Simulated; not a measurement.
# Simulated STM of Co monolayer on Ru(0001), started ferromagnetic

What would an STM show on Co monolayer on Ru(0001), started ferromagnetic at several biases?

Program: an electronic-structure code. Level of theory: plane-wave DFT, PBE, built-in PAW, in the first sound run; inputs show where later runs differ. Results are calculated unless marked as measured.

**1. Set-up**

The cell holds 10 atoms: 8 Ru and 2 Co. Cell: a = 5.400 Å, b = 2.700 Å, c = 25.378 Å, α = 90.0°, β = 90.0°, γ = 60.0°. Vacuum lies along c.

**2. Relaxation**

The structure is relaxed first, because levels and dipoles at a surface follow the positions of the outer atoms.

File input.yaml:

```yaml
crystal:
  lattice:
    - [5.4, 0.0, 0.0]
    - [1.35, 2.3382685902, 0.0]
    - [0.0, 0.0, 25.3778410959]
  atoms:
    - { symbol: Ru, position: [0.0, 0.0, 0.3349378684] }
    - { symbol: Ru, position: [0.5, 0.0, 0.3349378684] }
    - { symbol: Ru, position: [0.33333333, 0.66666667, 0.4192003551] }
    - { symbol: Ru, position: [0.83333333, 0.66666667, 0.4192003551] }
    - { symbol: Ru, position: [0.0, 0.0, 0.5034628419] }
    - { symbol: Ru, position: [0.5, 0.0, 0.5034628419] }
    - { symbol: Ru, position: [0.33333333, 0.66666667, 0.5877253287] }
    - { symbol: Ru, position: [0.83333333, 0.66666667, 0.5877253287] }
    - { symbol: Co, position: [0.0, 0.0, 0.6650621316], spin: 3.0 }
    - { symbol: Co, position: [0.5, 0.0, 0.6650621316], spin: 3.0 }
magnetization:
  spin_polarized: true
kpoints:
  mp_grid: { grid: [6, 12, 1] }
hamiltonian:
  xc: pbe
scf:
  occupations: { method: fermi_dirac, width: 0.1 }
  convergence: { dr2_threshold: 1.0e-08 }
efield:
  axis: 3
  dipole_correction: true
  ramp_position: 0.97
  ramp_width: 0.06
relax:
  f_tol: 0.015
  max_steps: 90
  constraints: [{ sites: [0, 1, 2, 3] }]
output:
  write_potential: true
  write_density: true
  volumetric_format: npy
```

Run with:

```console
$ dft run input.yaml --threads 8 --pin off --max-ram 12288MiB --backend cpu --events-out ev --progress --plain --runs-dir out
```

Numbers of over 12 decimals in the logs are rounded to 6 here.

The program printed:

```text
Engine: dft, aarch64-unknown-linux-gnu
Pseudopotentials: kind: paw
Pseudopotential: Ru, paw, valence charge 16, recommended cutoff 420 eV (normal), Ru.paw
Pseudopotential: Co, paw, valence charge 17, recommended cutoff 420 eV (normal), Co.paw
Functional definition: PBE
  parameter kappa = 0.804
  parameter beta = 0.066725
  exchange = pbe_x(kappa = kappa, mu = beta*pi^2/3)
  correlation = pbe_c(beta = beta)
Crystal: 10 atoms, lattice volume = 320.437 Å³
Basis set: ecut = 420 eV, 6271 PW (Γ), exchange–correlation on 80×40×360 points (8 copies of the dense FFT grid, shifted against one another)
Bands: 101, of which v1, the nominal top of the filled ones, is band 81 counted from 1 (80 counted from 0)
Symmetry: 4 space group operations
k-points: 25 of 72 (time reversal used)
Non-local potential: Ru, projectors of the file, l = 0: 3, l = 1: 2, l = 2: 2, l = 3: 1
Non-local potential: Co, projectors of the file, l = 0: 3, l = 1: 2, l = 2: 3, l = 3: 1
PAW form: soft (Blöchl's): semilocal exchange-correlation on the pseudo side does not see the compensation charge
PAW one-centre angular grid: Ru, 590 points (default); XC on 64 Gauss nodes
PAW one-centre angular grid: Co, 590 points (default); XC on 64 Gauss nodes
Initial density: superposition of atomic densities (neutral atoms: chi_scale 0, normalization atom)
Starting moments: Σ|m| = 6 μB on 2 of 10 sites
Initial wavefunctions: pseudopotential atomic-orbital guess
Functional: x = pbe(κ = 0.804, μ = 0.219515), c = pbe(β = 0.066725)
SCF iter   1: F=—  HF=-57280.976384 eV  |F-HF|=—  |Δ(HF+E_count)|=         —  Δρ=4.08e-2 (↑3.84e-2 ↓4.08e-2)  dr2=4.21e1  dr2_m=6.52e-1  M=4.861 μB ∫|m|=5.183 μB  β_m=1.00  ethr=3.10e-3  p=-0.000 e·Å  D=-3.12e-7 V/Å  ΔV_dip=0.00 eV  dr2_dipole=1.05e1  V_vac-E_F(+/−)=6.07/6.07 eV  ⟨swp⟩=8.1  Hψ=22225  notcnv=0  defer=18
Mixer restart at iter 1: flushing history
efield: sawtooth ramp at fractional position 0.9700 (set: `efield.ramp_position`, or a place that a band, a saddle search or an elastic batch's reference lends), width 0.0600; the density the first Hamiltonian is built on has a dipole p = -0.000 e·Å; the dipole correction subtracts the counter field D = -3.12e-7 V/Å, which shifts the + side's vacuum level by +0.00 eV against the − side's; the planar-averaged density in the ramp window peaks in size at 9.2e-6 e/Å³
preconditioner: auto → LDOS  [metal: Δε(μ)=0.020 eV  Ē_g=5.638 eV  σ=0.100 eV  W_gap=0.05  n_scr=62 (ndim 8)  ℏωp=18.8 eV  f_vac=0.530  D(μ)=9.90/eV (n_scr^D=54)]
spin=Collinear: LDOS preconditioning applied to the charge; magnetization (m = ρ↑ − ρ↓) channel mixes plain (no charge-response kernel on spin).
SCF iter   2: F=—  HF=-57276.932199 eV  |F-HF|=—  |Δ(HF+E_count)|=    4.04e0  Δρ=1.78e-2 (↑1.64e-2 ↓1.78e-2)  dr2=1.13e1  dr2_m=2.02e-2  M=4.638 μB ∫|m|=5.252 μB  β_m=0.39  ethr=3.10e-3  p=0.003 e·Å  D=1.86e-3 V/Å  ΔV_dip=-0.05 eV  dr2_dipole=3.17e0  V_vac-E_F(+/−)=5.73/5.78 eV  ⟨swp⟩=2.3  Hψ=9637  notcnv=0  defer=78
density mixer auto → msr1: a metal under ldos (density of states about μ 2.23 of a free-electron gas's, 62 screened modes)
SCF iter   3: F=—  HF=-57276.944700 eV  |F-HF|=—  |Δ(HF+E_count)|=   1.25e-2  Δρ=5.64e-3 (↑5.52e-3 ↓5.64e-3)  dr2=4.39e-1  dr2_m=1.51e-2  M=4.352 μB ∫|m|=5.200 μB  β_m=0.49  ethr=3.10e-3  p=0.014 e·Å  D=7.93e-3 V/Å  ΔV_dip=-0.20 eV  dr2_dipole=6.46e-2  V_vac-E_F(+/−)=5.29/5.49 eV  ⟨swp⟩=2.5  Hψ=8136  notcnv=0  defer=77
SCF iter   4: F=—  HF=-57277.357187 eV  |F-HF|=—  |Δ(HF+E_count)|=   4.12e-1  Δρ=5.52e-3 (↑3.09e-3 ↓5.52e-3)  dr2=8.11e-2  dr2_m=4.53e-2  M=4.138 μB ∫|m|=4.965 μB  β_m=0.75  ethr=2.71e-4  p=0.016 e·Å  D=9.12e-3 V/Å  ΔV_dip=-0.23 eV  dr2_dipole=1.59e-2  V_vac-E_F(+/−)=5.04/5.27 eV  ⟨swp⟩=2.3  Hψ=8666  notcnv=0  defer=74
SCF iter   5: F=—  HF=-57277.575198 eV  |F-HF|=—  |Δ(HF+E_count)|=         —  Δρ=1.15e-2 (↑1.01e-2 ↓1.15e-2)  dr2=1.48e-1  dr2_m=3.38e-1  M=3.702 μB ∫|m|=4.471 μB  β_m=0.75  ethr=5.01e-5  p=0.024 e·Å  D=1.38e-2 V/Å  ΔV_dip=-0.35 eV  dr2_dipole=3.57e-2  V_vac-E_F(+/−)=4.83/5.19 eV  ⟨swp⟩=2.3  Hψ=10000  notcnv=0  defer=71
SCF iter   6: F=—  HF=-57277.586868 eV  |F-HF|=—  |Δ(HF+E_count)|=   1.17e-2  Δρ=3.97e-3 (↑3.41e-3 ↓3.97e-3)  dr2=4.17e-2  dr2_m=3.64e-2  M=3.682 μB ∫|m|=4.393 μB  β_m=0.87  ethr=5.01e-5  p=0.026 e·Å  D=1.46e-2 V/Å  ΔV_dip=-0.37 eV  dr2_dipole=8.23e-3  V_vac-E_F(+/−)=4.75/5.12 eV  ⟨swp⟩=2.1  Hψ=7825  notcnv=0  defer=70
SCF iter   7: F=—  HF=-57277.600096 eV  |F-HF|=—  |Δ(HF+E_count)|=   1.32e-2  Δρ=3.42e-3 (↑3.42e-3 ↓9.39e-4)  dr2=5.30e-2  dr2_m=7.71e-3  M=3.654 μB ∫|m|=4.324 μB  β_m=0.68  ethr=2.57e-5  p=0.031 e·Å  D=1.76e-2 V/Å  ΔV_dip=-0.45 eV  dr2_dipole=8.65e-3  V_vac-E_F(+/−)=4.64/5.09 eV  ⟨swp⟩=3.0  Hψ=11255  notcnv=0  defer=71
SCF iter   8: F=—  HF=-57277.588407 eV  |F-HF|=—  |Δ(HF+E_count)|=   1.17e-2  Δρ=4.50e-4 (↑2.57e-4 ↓4.50e-4)  dr2=4.05e-3  dr2_m=1.66e-4  M=3.659 μB ∫|m|=4.309 μB  β_m=0.56  ethr=2.57e-5  p=0.031 e·Å  D=1.74e-2 V/Å  ΔV_dip=-0.44 eV  dr2_dipole=7.53e-4  V_vac-E_F(+/−)=4.64/5.08 eV  ⟨swp⟩=2.4  Hψ=9916  notcnv=0  defer=70
SCF iter   9: F=—  HF=-57277.588021 eV  |F-HF|=—  |Δ(HF+E_count)|=   3.86e-4  Δρ=1.84e-4 (↑1.84e-4 ↓1.28e-4)  dr2=2.07e-4  dr2_m=5.21e-5  M=3.653 μB ∫|m|=4.292 μB  β_m=0.65  ethr=2.50e-6  p=0.031 e·Å  D=1.77e-2 V/Å  ΔV_dip=-0.45 eV  dr2_dipole=4.30e-5  V_vac-E_F(+/−)=4.62/5.07 eV  ⟨swp⟩=3.0  Hψ=8590  notcnv=0  defer=70
SCF iter  10: F=—  HF=-57277.588066 eV  |F-HF|=—  |Δ(HF+E_count)|=   4.50e-5  Δρ=1.01e-4 (↑9.02e-5 ↓1.01e-4)  dr2=7.01e-5  dr2_m=2.43e-5  M=3.650 μB ∫|m|=4.281 μB  β_m=0.66  ethr=1.28e-7  p=0.032 e·Å  D=1.79e-2 V/Å  ΔV_dip=-0.45 eV  dr2_dipole=2.48e-5  V_vac-E_F(+/−)=4.61/5.07 eV  ⟨swp⟩=2.6  Hψ=8389  notcnv=0  defer=70
SCF iter  11: F=—  HF=-57277.588078 eV  |F-HF|=—  |Δ(HF+E_count)|=   1.22e-5  Δρ=2.94e-5 (↑2.72e-5 ↓2.94e-5)  dr2=9.32e-6  dr2_m=1.64e-6  M=3.650 μB ∫|m|=4.278 μB  β_m=0.63  ethr=4.33e-8  p=0.032 e·Å  D=1.80e-2 V/Å  ΔV_dip=-0.46 eV  dr2_dipole=3.11e-6  V_vac-E_F(+/−)=4.61/5.07 eV  ⟨swp⟩=2.1  Hψ=7234  notcnv=0  defer=70
SCF iter  12: F=—  HF=-57277.588079 eV  |F-HF|=—  |Δ(HF+E_count)|=   1.02e-6  Δρ=1.88e-5 (↑1.37e-5 ↓1.88e-5)  dr2=1.94e-6  dr2_m=5.80e-7  M=3.650 μB ∫|m|=4.277 μB  β_m=0.60  ethr=5.75e-9  p=0.032 e·Å  D=1.80e-2 V/Å  ΔV_dip=-0.46 eV  dr2_dipole=3.92e-8  V_vac-E_F(+/−)=4.61/5.07 eV  ⟨swp⟩=3.0  Hψ=9469  notcnv=0  defer=70
[...]
preconditioner: auto → LDOS  [metal: Δε(μ)=0.017 eV  Ē_g=5.108 eV  σ=0.100 eV  W_gap=0.04  n_scr=42 (ndim 8)  ℏωp=18.8 eV  f_vac=0.533  D(μ)=12.10/eV (n_scr^D=76)]
spin=Collinear: LDOS preconditioning applied to the charge; magnetization (m = ρ↑ − ρ↓) channel mixes plain (no charge-response kernel on spin).
SCF iter   2: F=—  HF=-57277.598932 eV  |F-HF|=—  |Δ(HF+E_count)|=   1.02e-5  Δρ=5.34e-5 (↑5.34e-5 ↓4.02e-5)  dr2=4.59e-5  dr2_m=8.48e-7  M=3.693 μB ∫|m|=4.339 μB  β_m=0.33  ethr=7.73e-8  p=0.031 e·Å  D=1.73e-2 V/Å  ΔV_dip=-0.44 eV  dr2_dipole=9.27e-6  V_vac-E_F(+/−)=4.63/5.07 eV  ⟨swp⟩=2.0  Hψ=7350  notcnv=0  defer=72
density mixer auto → msr1: a metal under ldos (density of states about μ 2.45 of a free-electron gas's, 62 screened modes)
SCF iter   3: F=—  HF=-57277.598929 eV  |F-HF|=—  |Δ(HF+E_count)|=   3.31e-6  Δρ=4.30e-5 (↑4.30e-5 ↓3.22e-5)  dr2=1.19e-5  dr2_m=2.28e-6  M=3.694 μB ∫|m|=4.339 μB  β_m=0.66  ethr=2.83e-8  p=0.031 e·Å  D=1.73e-2 V/Å  ΔV_dip=-0.44 eV  dr2_dipole=2.17e-6  V_vac-E_F(+/−)=4.63/5.07 eV  ⟨swp⟩=2.0  Hψ=6748  notcnv=0  defer=72
SCF iter   4: F=—  HF=-57277.598931 eV  |F-HF|=—  |Δ(HF+E_count)|=   2.04e-6  Δρ=2.07e-5 (↑8.72e-6 ↓2.07e-5)  dr2=5.45e-6  dr2_m=3.80e-7  M=3.694 μB ∫|m|=4.340 μB  β_m=0.70  ethr=7.33e-9  p=0.031 e·Å  D=1.73e-2 V/Å  ΔV_dip=-0.44 eV  dr2_dipole=2.23e-6  V_vac-E_F(+/−)=4.63/5.07 eV  ⟨swp⟩=2.1  Hψ=7123  notcnv=0  defer=72
SCF iter   5: F=—  HF=-57277.598932 eV  |F-HF|=—  |Δ(HF+E_count)|=   1.17e-6  Δρ=1.52e-5 (↑1.52e-5 ↓6.29e-6)  dr2=6.88e-7  dr2_m=2.79e-7  M=3.695 μB ∫|m|=4.341 μB  β_m=0.75  ethr=3.37e-9  p=0.031 e·Å  D=1.73e-2 V/Å  ΔV_dip=-0.44 eV  dr2_dipole=1.32e-7  V_vac-E_F(+/−)=4.63/5.07 eV  ⟨swp⟩=2.2  Hψ=9081  notcnv=0  defer=72
SCF iter   6: F=—  HF=-57277.598932 eV  |F-HF|=—  |Δ(HF+E_count)|=   5.24e-8  Δρ=2.68e-6 (↑1.47e-6 ↓2.68e-6)  dr2=3.62e-8  dr2_m=8.61e-9  M=3.695 μB ∫|m|=4.341 μB  β_m=0.70  ethr=4.25e-10  p=0.031 e·Å  D=1.73e-2 V/Å  ΔV_dip=-0.44 eV  dr2_dipole=2.92e-9  V_vac-E_F(+/−)=4.63/5.07 eV  ⟨swp⟩=2.9  Hψ=9394  notcnv=0  defer=72
SCF iter   7: F=—  HF=-57277.598932 eV  |F-HF|=—  |Δ(HF+E_count)|=   7.95e-9  Δρ=1.10e-6 (↑1.10e-6 ↓7.30e-7)  dr2=1.26e-8  dr2_m=1.26e-9  M=3.695 μB ∫|m|=4.341 μB  β_m=0.59  ethr=2.23e-11  p=0.031 e·Å  D=1.73e-2 V/Å  ΔV_dip=-0.44 eV  dr2_dipole=1.75e-9  V_vac-E_F(+/−)=4.63/5.07 eV  ⟨swp⟩=3.1  Hψ=10374  notcnv=0  defer=72
SCF iter   8: F=—  HF=-57277.598932 eV  |F-HF|=—  |Δ(HF+E_count)|=  9.90e-10  Δρ=1.39e-6 (↑5.75e-7 ↓1.39e-6)  dr2=4.49e-8  dr2_m=6.07e-10  M=3.695 μB ∫|m|=4.341 μB  β_m=0.68  ethr=7.77e-12  p=0.031 e·Å  D=1.73e-2 V/Å  ΔV_dip=-0.44 eV  dr2_dipole=1.82e-8  V_vac-E_F(+/−)=4.63/5.07 eV  ⟨swp⟩=2.2  Hψ=7428  notcnv=0  defer=72
SCF iter   9: F=-57277.598932 eV  HF=-57277.598932 eV  |F-HF|=1.25e-8  |Δ(HF+E_count)|=   3.88e-9  Δρ=5.83e-7 (↑1.28e-7 ↓5.83e-7)  dr2=9.21e-9  dr2_m=2.61e-10  M=3.695 μB ∫|m|=4.341 μB  ethr=6.17e-12  p=0.031 e·Å  D=1.73e-2 V/Å  ΔV_dip=-0.44 eV  dr2_dipole=3.95e-9  V_vac-E_F(+/−)=4.63/5.07 eV  ⟨swp⟩=7.0  Hψ=28551  notcnv=0
SCF 4 converged in 9 iterations: F = -57277.598932 eV  dr2 = 9.21e-9
relax step   4: F+E_penalty+E_count = -57277.59893224 eV  Δ(F+E_penalty+E_count) = -1.130e-4 eV  max|allowed force component| = 4.158e-3 eV/Å  Δτ_max = 0.0022 Å  (9 SCF iters, accepted)
NSCF: frozen V_eff on 25 k-points
the band table was solved once a step of the walk had ended and its energy, with any forces and stress, was formed, with the checks that follow a solve (24401 applications of the Hamiltonian). They found nothing against the state; the energy, forces and stress were not computed again (output.eigenvalues in the input reference)
WARN: The output density's exchange-correlation potential varies sharply where the density is thin. Do not read a vacuum level from v_tot or v_xc, or from such a field of the output density. On a cell that repeats whose density bears no net charge and no dipole along the vacuum's axis use v_es (v_loc + v_h of the components); under efield.dipole_correction with no amplitude use v_es + v_field, which holds any externa [...]
SCF converged after 9 iterations
Magnetization: 3.6949 μB (82.8475 up, 79.1525 down)
Absolute magnetization: 4.3428 μB (∫|ρ↑−ρ↓|, with the PAW one-centre terms)
Spin contamination: 0.5608 ħ² per cell (⟨S²⟩ above its minimum at these occupations)
Per-site moments (μB) at R_I (Å): [(0.071215, 1.091587), (0.071215, 1.091587), (0.00955087, 1.091587), (0.00955087, 1.091587), (-0.062787, 1.094324), (-0.062787, 1.094324), (0.149912, 1.043576), (0.149912, 1.043576), (1.715626, 1.043576), (1.715626, 1.043576)]
Free energy (F): -57277.598932 eV
Harris-Foulkes:  -57277.598932 eV  (|F-HF|=1.25e-8)
Internal energy: -57277.205655 eV  (E = F + TS)
E sigma→0 (E₀):  -57277.402294 eV
Entropy (-TS):   -0.393277 eV (-39.328 meV/atom)
Fermi energy:    6.451713 eV
Dipole field:    D = 0.017228 V/Å  (p = 0.030509 e·Å, saw-weighted, corrected)
Work function:   Φ+ = 4.6270 eV   Φ− = 5.0642 eV
Levels:          The Fermi level and band energies are counted from a zero that moves with the ramp; work functions are not
--- Per-component energies (eV) ---
  E_band       = -3494.932418
  E_kinetic    = 5008.706709
  E_local      = -289792.700797  (includes V_loc(G=0)·N_el)
  E_nonlocal   = 3661.996906
  E_hartree    = 141349.283380
  E_xc         = -1834.268445
  E_vxc        = -2312.956343  (∫ρ·V_xc dr)
  E_paw        = -30720.700179  (= ΣΔE_a)
  E_vpaw       = -2758.208907  (= ΣTr[D̂ρ^β])
  E_aug_tail   = -0.001397  (compensation charges beyond the density's cutoff)
  E_efield     = 0.000263  (sawtooth field / dipole correction)
  E_vefield    = -0.344213  (∫n·V_field dr)
  E_ewald      = 115050.477905
  E_smearing   = -0.393277  (= −TS)
  E_closure    = -0.000000  (closes the sum)
  Σ components = -57277.598932   (vs F -57277.598932, Δ=0.00e0)
--- Forces (eV/Å), atoms counted from 1 ---
  atom   1  Ru    -0.00000005     0.00000003     0.50855952
  atom   2  Ru    -0.00000005     0.00000003     0.50855952
  atom   3  Ru     0.00000008    -0.00000004    -0.51051856
  atom   4  Ru     0.00000008    -0.00000004    -0.51051856
  atom   5  Ru    -0.00000006     0.00000003     0.00415824
  atom   6  Ru    -0.00000006     0.00000003     0.00415824
  atom   7  Ru     0.00000014    -0.00000008    -0.00179450
  atom   8  Ru     0.00000014    -0.00000008    -0.00179450
  atom   9  Co    -0.00000011     0.00000006    -0.00038793
  atom  10  Co    -0.00000011     0.00000006    -0.00038793
  max |Σ_I F_I| component: 3.36e-5 eV/Å
--- Band table (eV; the first three rows and the last of 50) ---
  k-point 0 ↑: bands = [... 77 lower, 5.4882, 5.7262, 5.7262, 6.5743, 6.5894, 6.5929, 6.5929, 6.6998, ... 16 higher]
  k-point 1 ↑: bands = [... 77 lower, 5.4941, 5.5515, 5.6734, 6.1538, 6.1641, 6.4027, 6.4551, 6.5465, ... 16 higher]
  k-point 2 ↑: bands = [... 77 lower, 5.2059, 5.2157, 5.3930, 5.7180, 5.7265, 5.7698, 6.0829, 6.4751, ... 16 higher]
  k-point 24 ↓: bands = [... 77 lower, 6.4151, 6.5385, 6.5385, 6.9275, 6.9275, 7.4096, 7.4096, 7.5307, ... 16 higher]
--- Relaxed structure (4 steps of the walk, 4 accepted, 0 SCFs on fresh bases) ---
  F+E_penalty+E_count = -57277.59893224 eV   max|allowed force component| = 4.158e-3 eV/Å
  atoms:
    - { symbol: Ru, position: [0.0, 0.0, 0.334938] }
    - { symbol: Ru, position: [0.5, 0, 0.334938] }
    - { symbol: Ru, position: [0.33333333, 0.666667, 0.419200] }
    - { symbol: Ru, position: [0.833333, 0.666667, 0.419200] }
    - { symbol: Ru, position: [-1.6309040141791378e-9, 1.6309040145225412e-9, 0.504121] }
    - { symbol: Ru, position: [0.500000, 1.6309040145225408e-9, 0.504121] }
    - { symbol: Ru, position: [0.333333, 0.666667, 0.588707] }
    - { symbol: Ru, position: [0.833333, 0.666667, 0.588707] }
    - { symbol: Co, position: [6.735328871493699e-9, -6.73532887036643e-9, 0.667223] }
    - { symbol: Co, position: [0.500000, -6.735328870366429e-9, 0.667223] }
```

The job ended after 3.8 min (8 threads of Arm Neoverse N1, shared host; peak memory 2.2 GiB).

Relaxation path:

| step | energy less that of the first step (eV) | largest force component (eV/Å) |
| --- | --- | --- |
| 1 | 0.0000 | 0.2361 |
| 2 | -0.0082 | 0.1561 |
| 3 | -0.0107 | 0.0380 |
| 4 | -0.0109 | 0.0042 |

The run keeps the 4 symmetry operations that it works with, so distortions that break them were not tested.

The atoms that moved most (Å):

```csv
atom,dx,dy,dz,length
Co10,0.000,0.000,0.055,0.055
Co9,0.000,0.000,0.055,0.055
Ru7,0.000,0.000,0.025,0.025
Ru8,0.000,0.000,0.025,0.025
Ru5,0.000,0.000,0.017,0.017
Ru6,0.000,0.000,0.017,0.017
```

This step gave:

```yaml
energy_at_zero_smearing: -57277.4023 eV
total_moment: 3.695 μB
work_function_upper_face: 4.627 eV
work_function_lower_face: 5.064 eV
dipole_along_the_normal: 0.03051 e·Å
step_between_the_vacuum_levels: -0.4372 eV
```

Site moment by atom:

| atom | site moment (μB) |
| --- | --- |
| Ru1 | 0.07 |
| Ru2 | 0.07 |
| Ru3 | 0.01 |
| Ru4 | 0.01 |
| Ru5 | -0.06 |
| Ru6 | -0.06 |
| Ru7 | 0.15 |
| Ru8 | 0.15 |
| Co9 | 1.72 |
| Co10 | 1.72 |

The relaxation took 4 steps and lowered the energy by 0.011 eV; the largest force on the free atoms ends at 0.0042 eV/Å.

The work function of the upper face is 4.63 eV.

(Part 1 of 4 ends here.)

[Logs are printed without paths, hosts, clocks, repeated set-up lines and the standing remarks that a program may print on its own settings, such as how far it seeks lower states.]

[Hosts, paths, dates, database ids (printed as entryN), source tags and the programs' standing remarks are cut or masked in the printed files.]
